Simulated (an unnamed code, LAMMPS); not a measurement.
# Molecular dynamics of amorphous 62In2O3-38SiO2 (mol %) (89 atoms), part 2 of 3

Aim: follow amorphous 62In2O3-38SiO2 (mol %) (89 atoms) for a short time with forces from DFT, then look at structure and electrons in the last frame.

unnamed code; Kohn-Sham DFT, PBEsol, PAW (set soft_2), plane waves.

The cell: 26 In, 8 Si and 55 O. The quench rate of 50 K/ps is orders of magnitude faster than experiment. The starting topology of bonds comes from the classical model. The Brillouin zone is sampled at Γ only, in a cell whose shortest periodic width is 11 Å.

So far. Step 3 (Single point at the start): Neighbours are counted within 2.52 Å (O-In), 2.16 Å (O-Si), 2.90 Å (In-In).

## 4. Dynamics at 300 K

A Nosé–Hoover thermostat steers the temperature while disturbing the dynamics little. The time step is 1.0 fs.

Input file input.yaml:

```yaml
crystal:
  lattice:
    - [10.77896, 0.0, 0.0]
    - [0.0, 10.77896, 0.0]
    - [0.0, 0.0, 10.77896]
  atoms:
    [... the 89 atom lines of step 3 ...]
kpoints:
  mp_grid: { grid: [1, 1, 1] }
hamiltonian:
  xc: pbesol
scf:
  occupations: { method: gaussian, width: 0.05 }
output:
  forces: true
md:
  timestep: 1.0
  n_steps: 130
  ensemble: nvt_nose_hoover
  temperature: 300
  initial_velocities: maxwell_boltzmann
  seed: 9625
```

Run with:

```console
> dft run input.yaml --threads 4 --pin off --max-ram 8192MiB --backend cpu --events-out ev --progress --plain --runs-dir out
```

Numbers of over 12 decimals in the logs are rounded to 6 here.

Output:

```text
Warning: md: disabling space-group detection — thermal motion breaks the input geometry's symmetry, so no spatial operation reduces the k-mesh or symmetrises the density; time reversal is kept, so that k and −k are solved as one point where they differ and the mesh holds both, and exact exchange and, on two spinor components, a DFT+U term hold to it where the run has them: [...]
[...]
Crystal: 89 atoms, lattice volume = 1252.364 Å³
Basis set: ecut = 420 eV, 24405 PW (Γ), exchange–correlation on 150×150×150 points (8 copies of the dense FFT grid, shifted against one another)
Bands: 439, of which v1, the nominal top of the filled ones, is band 350 counted from 1 (349 counted from 0)
Symmetry: 1 space group operations
k-points: 1
[...]
SCF iter   1: F=—  HF=-179496.370485 eV  |F-HF|=—  |Δ(HF+E_count)|=         —  Δρ=1.45e-2  dr2=2.16e0  ethr=1.77e-3  ⟨swp⟩=6.0  Hψ=1871  notcnv=0  defer=8
[...]
SCF iter  12: F=-179495.781360 eV  HF=-179495.781360 eV  |F-HF|=5.24e-10  |Δ(HF+E_count)|=   1.27e-8  Δρ=9.73e-7  dr2=1.18e-8  ethr=1.27e-11  ⟨swp⟩=3.0  Hψ=1143  notcnv=0
SCF 1 converged in 12 iterations: F = -179495.781360 eV  dr2 = 1.18e-8
[...]
md step     0: t =     0.00 fs  T =   300.0 K  F+E_penalty+E_count = -179495.78136005 eV  E_kin = 3.412464 eV  conserved = -179492.36889608 eV  (12 SCF iters)
[... from here on, the SCF cycles and remarks between the steps are left out ...]
md step     1: t =     1.00 fs  T =   297.9 K  F+E_penalty+E_count = -179495.75755737 eV  E_kin = 3.388789 eV  conserved = -179492.36876867 eV  (8 SCF iters)
md step     2: t =     2.00 fs  T =   293.7 K  F+E_penalty+E_count = -179495.70990374 eV  E_kin = 3.341369 eV  conserved = -179492.36854134 eV  (8 SCF iters)
md step     3: t =     3.00 fs  T =   287.8 K  F+E_penalty+E_count = -179495.64194970 eV  E_kin = 3.273742 eV  conserved = -179492.36823442 eV  (8 SCF iters)
md step     4: t =     4.00 fs  T =   280.5 K  F+E_penalty+E_count = -179495.55851534 eV  E_kin = 3.190712 eV  conserved = -179492.36787547 eV  (8 SCF iters)
md step     5: t =     5.00 fs  T =   272.3 K  F+E_penalty+E_count = -179495.46525503 eV  E_kin = 3.097916 eV  conserved = -179492.36749699 eV  (3 SCF iters)
md step     6: t =     6.00 fs  T =   263.9 K  F+E_penalty+E_count = -179495.36814907 eV  E_kin = 3.001315 eV  conserved = -179492.36713194 eV  (3 SCF iters)
md step     7: t =     7.00 fs  T =   255.5 K  F+E_penalty+E_count = -179495.27298573 eV  E_kin = 2.906681 eV  conserved = -179492.36680860 eV  (3 SCF iters)
md step     8: t =     8.00 fs  T =   247.8 K  F+E_penalty+E_count = -179495.18489704 eV  E_kin = 2.819136 eV  conserved = -179492.36654975 eV  (3 SCF iters)
md step     9: t =     9.00 fs  T =   241.1 K  F+E_penalty+E_count = -179495.10799702 eV  E_kin = 2.742789 eV  conserved = -179492.36637036 eV  (3 SCF iters)
md step    10: t =    10.00 fs  T =   235.7 K  F+E_penalty+E_count = -179495.04515146 eV  E_kin = 2.680510 eV  conserved = -179492.36627465 eV  (8 SCF iters)
md step    11: t =    11.00 fs  T =   231.5 K  F+E_penalty+E_count = -179494.99788588 eV  E_kin = 2.633834 eV  conserved = -179492.36626071 eV  (3 SCF iters)
md step    12: t =    12.00 fs  T =   228.8 K  F+E_penalty+E_count = -179494.96642251 eV  E_kin = 2.602998 eV  conserved = -179492.36632037 eV  (4 SCF iters)
md step    13: t =    13.00 fs  T =   227.4 K  F+E_penalty+E_count = -179494.94982264 eV  E_kin = 2.587084 eV  conserved = -179492.36643960 eV  (3 SCF iters)
md step    14: t =    14.00 fs  T =   227.2 K  F+E_penalty+E_count = -179494.94620406 eV  E_kin = 2.584231 eV  conserved = -179492.36660149 eV  (4 SCF iters)
md step    15: t =    15.00 fs  T =   227.9 K  F+E_penalty+E_count = -179494.95300683 eV  E_kin = 2.591903 eV  conserved = -179492.36678811 eV  (2 SCF iters)
md step    16: t =    16.00 fs  T =   229.2 K  F+E_penalty+E_count = -179494.96727913 eV  E_kin = 2.607168 eV  conserved = -179492.36698165 eV  (4 SCF iters)
md step    17: t =    17.00 fs  T =   230.9 K  F+E_penalty+E_count = -179494.98596380 eV  E_kin = 2.626990 eV  conserved = -179492.36716448 eV  (2 SCF iters)
md step    18: t =    18.00 fs  T =   232.8 K  F+E_penalty+E_count = -179495.00616293 eV  E_kin = 2.648485 eV  conserved = -179492.36732363 eV  (4 SCF iters)
md step    19: t =    19.00 fs  T =   234.7 K  F+E_penalty+E_count = -179495.02536509 eV  E_kin = 2.669150 eV  conserved = -179492.36744835 eV  (2 SCF iters)
md step    20: t =    20.00 fs  T =   236.2 K  F+E_penalty+E_count = -179495.04161876 eV  E_kin = 2.687039 eV  conserved = -179492.36753144 eV  (8 SCF iters)
md step    21: t =    21.00 fs  T =   237.4 K  F+E_penalty+E_count = -179495.05363775 eV  E_kin = 2.700866 eV  conserved = -179492.36757109 eV  (4 SCF iters)
md step    22: t =    22.00 fs  T =   238.2 K  F+E_penalty+E_count = -179495.06083146 eV  E_kin = 2.710032 eV  conserved = -179492.36757001 eV  (4 SCF iters)
md step    23: t =    23.00 fs  T =   238.6 K  F+E_penalty+E_count = -179495.06325819 eV  E_kin = 2.714586 eV  conserved = -179492.36753543 eV  (3 SCF iters)
[...]
md step   123: t =   123.00 fs  T =   254.1 K  F+E_penalty+E_count = -179494.60979766 eV  E_kin = 2.889929 eV  conserved = -179492.36702696 eV  (4 SCF iters)
md step   124: t =   124.00 fs  T =   254.4 K  F+E_penalty+E_count = -179494.60820092 eV  E_kin = 2.894062 eV  conserved = -179492.36712740 eV  (3 SCF iters)
md step   125: t =   125.00 fs  T =   254.8 K  F+E_penalty+E_count = -179494.60654934 eV  E_kin = 2.898140 eV  conserved = -179492.36718545 eV  (4 SCF iters)
md step   126: t =   126.00 fs  T =   255.1 K  F+E_penalty+E_count = -179494.60387612 eV  E_kin = 2.901207 eV  conserved = -179492.36718853 eV  (3 SCF iters)
md step   127: t =   127.00 fs  T =   255.2 K  F+E_penalty+E_count = -179494.60000617 eV  E_kin = 2.903079 eV  conserved = -179492.36714279 eV  (4 SCF iters)
md step   128: t =   128.00 fs  T =   255.3 K  F+E_penalty+E_count = -179494.59549196 eV  E_kin = 2.904290 eV  conserved = -179492.36706662 eV  (3 SCF iters)
md step   129: t =   129.00 fs  T =   255.5 K  F+E_penalty+E_count = -179494.59133116 eV  E_kin = 2.905812 eV  conserved = -179492.36698659 eV  (3 SCF iters)
md step   130: t =   130.00 fs  T =   255.7 K  F+E_penalty+E_count = -179494.58857368 eV  E_kin = 2.908671 eV  conserved = -179492.36692667 eV  (8 SCF iters)
SCF converged after 8 iterations
Free energy (F): -179494.588574 eV
[...]
Internal energy: -179494.588574 eV  (E = F + TS)
E sigma→0 (E₀):  -179494.588574 eV
Fermi energy:    6.801460 eV
[...]
--- Forces (eV/Å), atoms counted from 1 ---
  atom   1  In     0.69615034    -0.56023608     0.46718186
  atom   2  In    -1.18328499     1.28726987     0.41547988
  atom   3  In    -0.82920268    -0.64293294     0.05147443
  atom   4  In    -0.39796197     0.39465372     0.03690948
  atom   5  In    -0.93593588     0.62006078    -0.45169969
  atom   6  In     0.02150286    -0.06304156     0.69774221
  atom   7  In    -0.39329740    -0.09628599    -0.30022265
  atom   8  In    -0.12939867     0.15716999     0.19739801
  atom   9  In    -0.07342418    -0.68364026     1.26023738
  atom  10  In     0.09760288     0.59853031    -0.60742213
  atom  11  In     0.24640632     0.10405458     0.78308476
  atom  12  In     0.43697701    -0.14359878    -0.18887753
  atom  13  In     0.71490768     0.00037791    -0.26990853
  atom  14  In     0.96971648     0.01016739     0.09868162
[...]
atom  88  O      0.42094269     0.48308000     0.22533565
  atom  89  O     -0.66914459     0.24844010    -1.33917278
  max |Σ_I F_I| component: 2.87e-5 eV/Å
--- MD trajectory: 130 steps, t = 0.0 → 130.0 fs ---
  final state: T = 255.7 K   F+E_penalty+E_count = -179494.58857368 eV   E_kin = 2.908671 eV
  conserved energy: peak-to-peak 2.635e-3 eV (2.961e-5 eV/atom) over 130.0 fs
```

Run time: 34 min. Hardware: 4 threads of Arm Neoverse N1, shared host; peak memory 1.9 GiB; 2.2 h of CPU time.

The program notes that it switched symmetry off.

Rows from the run:

| time (fs) | T (K) | potential (meV/atom) | conserved (meV/atom) |
| --- | --- | --- | --- |
| 0.0 | 300 | 0.0 | 0.00 |
| 9.0 | 241 | 7.6 | 0.03 |
| 17.0 | 231 | 8.9 | 0.02 |
| 26.0 | 238 | 8.2 | 0.02 |
| 35.0 | 236 | 8.8 | 0.02 |
| 43.0 | 227 | 10.4 | 0.02 |
| 52.0 | 235 | 9.9 | 0.02 |
| 61.0 | 267 | 6.4 | 0.01 |
| 69.0 | 266 | 7.2 | 0.02 |
| 78.0 | 265 | 8.1 | 0.02 |
| 87.0 | 269 | 8.4 | 0.01 |
| 95.0 | 245 | 12.1 | 0.03 |
| 104.0 | 262 | 10.8 | 0.02 |
| 113.0 | 265 | 11.1 | 0.02 |
| 121.0 | 254 | 13.1 | 0.02 |
| 130.0 | 256 | 13.4 | 0.02 |

Mean square displacement from the first frame to the last: In 0.053 Å², Si 0.051 Å², O 0.061 Å².

Mean square displacement against time lag:

| time lag (fs) | In (Å²) | O (Å²) | Si (Å²) |
| --- | --- | --- | --- |
| 1.0 | 7.1e-6 | 3.4e-5 | 2.0e-5 |
| 3.0 | 6.4e-5 | 3.1e-4 | 1.8e-4 |
| 6.0 | 2.6e-4 | 0.00121 | 7.0e-4 |
| 9.0 | 5.7e-4 | 0.00264 | 0.00151 |
| 11.0 | 8.5e-4 | 0.00385 | 0.00218 |
| 14.0 | 0.00137 | 0.00599 | 0.00330 |
| 17.0 | 0.00200 | 0.00842 | 0.00451 |
| 19.0 | 0.00248 | 0.0101 | 0.00533 |
| 22.0 | 0.00329 | 0.0128 | 0.00652 |
| 25.0 | 0.00418 | 0.0156 | 0.00766 |
| 27.0 | 0.00483 | 0.0174 | 0.00837 |
| 30.0 | 0.00588 | 0.0201 | 0.00939 |
| 33.0 | 0.00699 | 0.0228 | 0.0104 |
| 35.0 | 0.00778 | 0.0245 | 0.0110 |
| 38.0 | 0.00901 | 0.0270 | 0.0119 |
| 41.0 | 0.0103 | 0.0295 | 0.0128 |
| 43.0 | 0.0112 | 0.0311 | 0.0133 |
| 46.0 | 0.0125 | 0.0334 | 0.0142 |
| 49.0 | 0.0140 | 0.0357 | 0.0150 |
| 51.0 | 0.0149 | 0.0372 | 0.0155 |
| 54.0 | 0.0164 | 0.0394 | 0.0162 |
| 57.0 | 0.0179 | 0.0416 | 0.0170 |
| 59.0 | 0.0189 | 0.0430 | 0.0175 |
| 62.0 | 0.0204 | 0.0450 | 0.0182 |
| 65.0 | 0.0219 | 0.0470 | 0.0189 |

Over the second half of 130 fs the temperature averages 261 K with swings of 8 K r.m.s. The conserved energy stays within 0.030 meV/atom, peak to peak. From first frame to last O has the largest mean square displacement, 0.061 Å² at the end; the farthest move is 0.58 Å. The count of bonds goes from 171 in the first frame to 173 in the last, by one set of cutoffs: 3 pairs passed out of them and 5 came within. The run spans 0.13 ps, too short for its means to be equilibrium values.

## 5. Local order late in the run

The g(r) is a mean over the second half; what follows it is taken at the last frame.

Bonds before and after, by the cutoffs listed below:

| pair | bonds before | bonds after | mean before (Å) | mean after (Å) | spread before (Å) | spread after (Å) |
| --- | --- | --- | --- | --- | --- | --- |
| O-In | 139 | 141 | 2.206 | 2.222 | 0.139 | 0.149 |
| O-Si | 32 | 32 | 1.667 | 1.652 | 0.053 | 0.045 |

Density 5.42 g/cm³, 14.07 Å³ an atom.

Mean of 15 frames. g(r), total and by pair (bins of 0.2 Å):

| r (Å) | total | O-O | O-In | O-Si | In-In | In-Si | Si-Si |
| --- | --- | --- | --- | --- | --- | --- | --- |
| 1.50 | 0.13 | 0.00 | 0.00 | 1.13 | 0.00 | 0.00 | 0.00 |
| 1.70 | 1.35 | 0.00 | 0.00 | 12.11 | 0.00 | 0.00 | 0.00 |
| 1.90 | 0.07 | 0.00 | 0.20 | 0.00 | 0.00 | 0.00 | 0.00 |
| 2.10 | 2.15 | 0.00 | 5.94 | 0.00 | 0.00 | 0.00 | 0.00 |
| 2.30 | 1.09 | 0.02 | 3.00 | 0.00 | 0.00 | 0.00 | 0.00 |
| 2.50 | 0.51 | 0.55 | 0.84 | 0.00 | 0.00 | 0.00 | 0.00 |
| 2.70 | 0.87 | 2.11 | 0.18 | 0.00 | 0.00 | 0.00 | 0.00 |
| 2.90 | 0.89 | 2.01 | 0.18 | 0.04 | 0.00 | 0.77 | 1.29 |
| 3.10 | 0.96 | 1.69 | 0.23 | 0.41 | 0.82 | 1.39 | 5.28 |
| 3.30 | 1.14 | 1.70 | 0.28 | 0.74 | 2.04 | 2.50 | 0.00 |
| 3.50 | 1.12 | 1.14 | 0.56 | 0.97 | 2.84 | 2.30 | 1.23 |
| 3.70 | 1.04 | 0.72 | 0.72 | 1.69 | 2.47 | 2.15 | 0.00 |
| 3.90 | 0.93 | 0.67 | 0.99 | 1.18 | 1.80 | 0.50 | 0.00 |
| 4.10 | 1.05 | 0.88 | 1.17 | 1.42 | 1.26 | 0.45 | 0.68 |
| 4.30 | 1.07 | 0.82 | 1.35 | 1.58 | 0.56 | 0.78 | 1.08 |
| 4.50 | 1.01 | 0.65 | 1.50 | 1.32 | 0.32 | 0.82 | 0.77 |
| 4.70 | 1.01 | 0.67 | 1.58 | 0.68 | 0.47 | 1.27 | 0.33 |
| 4.90 | 0.97 | 0.79 | 1.23 | 1.04 | 0.60 | 0.75 | 1.64 |
| 5.10 | 0.98 | 1.04 | 1.00 | 1.03 | 0.50 | 1.22 | 0.70 |
| 5.30 | 0.89 | 1.04 | 0.85 | 0.56 | 0.71 | 1.04 | 1.03 |

Bonds by pair of elements; cutoffs follow the first minimum of g(r), held within bounds set by covalent radii, and pairs that aren't listed don't count as bonded:

| pair A-B | cutoff (Å) | bonds | mean length (Å) | spread (Å) | shortest (Å) | B about A | A about B |
| --- | --- | --- | --- | --- | --- | --- | --- |
| O-In | 2.77 | 141 | 2.22 | 0.149 | 1.93 | 2.56 | 5.42 |
| O-Si | 2.12 | 32 | 1.65 | 0.045 | 1.55 | 0.582 | 4 |

How many atoms have how many bonded neighbours:

| element | mean | 2 | 3 | 4 | 5 | 6 |
| --- | --- | --- | --- | --- | --- | --- |
| In | 5.42 | 0 | 0 | 0 | 15 | 11 |
| O | 3.15 | 5 | 37 | 13 | 0 | 0 |
| Si | 4 | 0 | 0 | 8 | 0 | 0 |

Bond angles, per cent of each kind in bins of 5°:

| angle (°) | O-In-O | In-O-In | In-O-Si | O-Si-O |
| --- | --- | --- | --- | --- |
| 55–60 | 0.3 | 0.0 | 0.0 | 0.0 |
| 60–65 | 1.3 | 0.0 | 0.0 | 0.0 |
| 65–70 | 2.2 | 0.0 | 0.0 | 0.0 |
| 70–75 | 5.4 | 0.0 | 0.0 | 0.0 |
| 75–80 | 8.9 | 0.7 | 0.0 | 0.0 |
| 80–85 | 11.7 | 2.2 | 0.0 | 0.0 |
| 85–90 | 6.0 | 4.3 | 0.0 | 0.0 |
| 90–95 | 13.0 | 9.3 | 9.8 | 0.0 |
| 95–100 | 7.0 | 14.4 | 9.8 | 10.4 |
| 100–105 | 8.2 | 11.5 | 3.9 | 16.7 |
| 105–110 | 4.8 | 11.5 | 0.0 | 27.1 |
| 110–115 | 2.9 | 8.6 | 9.8 | 27.1 |
| 115–120 | 3.8 | 5.0 | 5.9 | 12.5 |
| 120–125 | 2.5 | 9.3 | 13.7 | 6.2 |
| 125–130 | 2.2 | 10.8 | 13.7 | 0.0 |
| 130–135 | 1.6 | 2.9 | 17.6 | 0.0 |
| 135–140 | 2.2 | 2.9 | 13.7 | 0.0 |
| 140–145 | 1.9 | 4.3 | 0.0 | 0.0 |
| 145–150 | 3.2 | 0.7 | 0.0 | 0.0 |
| 150–155 | 2.2 | 0.7 | 2.0 | 0.0 |
| 155–160 | 2.2 | 0.0 | 0.0 | 0.0 |
| 160–165 | 2.2 | 0.0 | 0.0 | 0.0 |
| 165–170 | 1.0 | 0.0 | 0.0 | 0.0 |
| 170–175 | 1.6 | 0.7 | 0.0 | 0.0 |
| 175–180 | 1.6 | 0.0 | 0.0 | 0.0 |

Bond angles (no mean is given where the spread exceeds 20°):

| angle | count | mean (°) | spread (°) |
| --- | --- | --- | --- |
| O-In-O | 315 | - | - |
| In-O-In | 139 | 111 | 16.7 |
| In-O-Si | 51 | 120 | 15.7 |
| O-Si-O | 48 | 109 | 6.9 |
| Si-O-Si | 4 | 132 | 4.9 |

Bond length by coordination (bonds to H left out):

| element | coordination | atoms | mean bond length (Å) |
| --- | --- | --- | --- |
| In | 5 | 15 | 2.19 |
| In | 6 | 11 | 2.26 |
| O | 2 | 5 | 1.82 |
| O | 3 | 37 | 2.08 |
| O | 4 | 13 | 2.26 |

Rings of the network by King's shortest-path rule, up to 12 atoms, one path for each pair of neighbours; H, halogens, alkali and alkaline-earth atoms are left out, and the last column divides by all other atoms, bonded or not:

| ring size (atoms) | rings | per network atom |
| --- | --- | --- |
| 4 | 41 | 0.461 |
| 6 | 93 | 1.04 |
| 8 | 87 | 0.978 |
| 10 | 12 | 0.135 |

For some of the pairs, g(r) has its first main peak near 2.7 Å (O-O), 2.2 Å (O-In), 1.6 Å (O-Si) and 3.5 Å (In-In). By these cutoffs 58 % of In atoms have 5, 67 % of O atoms have 3 and all Si atoms have 4 bonded neighbours. Rings of 6 atoms are the most common (40 % of those counted); sizes run from 4 to 10.

(Part 2 of 3 ends here.)

[Logs are printed without paths, hosts, clocks, repeated set-up lines and the standing remarks that a program may print on its own settings, such as how far it seeks lower states.]

[Hosts, paths, dates, database ids (printed as entryN), source tags and the programs' standing remarks are cut or masked in the printed files.]
